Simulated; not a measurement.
Records of electronic-structure calculations.

```json
{"subject": "MoH2: relaxing a made-up structure", "lattice_ang": [[-0.0, 2.198, 2.198], [2.198, 0.0, 2.198], [2.198, 2.198, 0.0]], "atoms": [["Mo", 0.0, 1.0, 1.0], ["H", 0.25, 0.25, 0.25], ["H", 0.75, 0.75, 0.75]], "method": "DFT, r2SCAN, plane-wave PAW, files of the set soft_1, scalar-relativistic, no spin, cell and ions relaxed at zero pressure; PAW set soft_1 (and 1 further level or step)", "program": "unnamed code", "settings_of_one_run": "cutoff 500 eV, 10×10×10 k-mesh, Fermi-Dirac occupations, smearing width 0.05 eV, PAW set soft 1", "cost": "2 runs, 3.8 s in all on 4 threads of Arm Neoverse V2, shared host (the runs of this entry)", "notes": "Bands cross the Fermi level, so it is a metal or semimetal at this level. The runs have no spin, and magnetism wasn’t tested.", "results": {"space_group_relaxed": "Fm-3m", "conventional_cell": "a = 4.396, b = 4.396, c = 4.396 Å; α = 90.0°, β = 90.0°, γ = 90.0°", "volume_per_atom": "7.08 Å³ (guess 7.85)"}}
```

[Logs are printed without paths, hosts, clocks, repeated set-up lines and the standing remarks that a program may print on its own settings, such as how far it seeks lower states.]

[Hosts, paths, dates, database ids (printed as entryN), source tags and the programs' standing remarks are cut or masked in the printed files.]
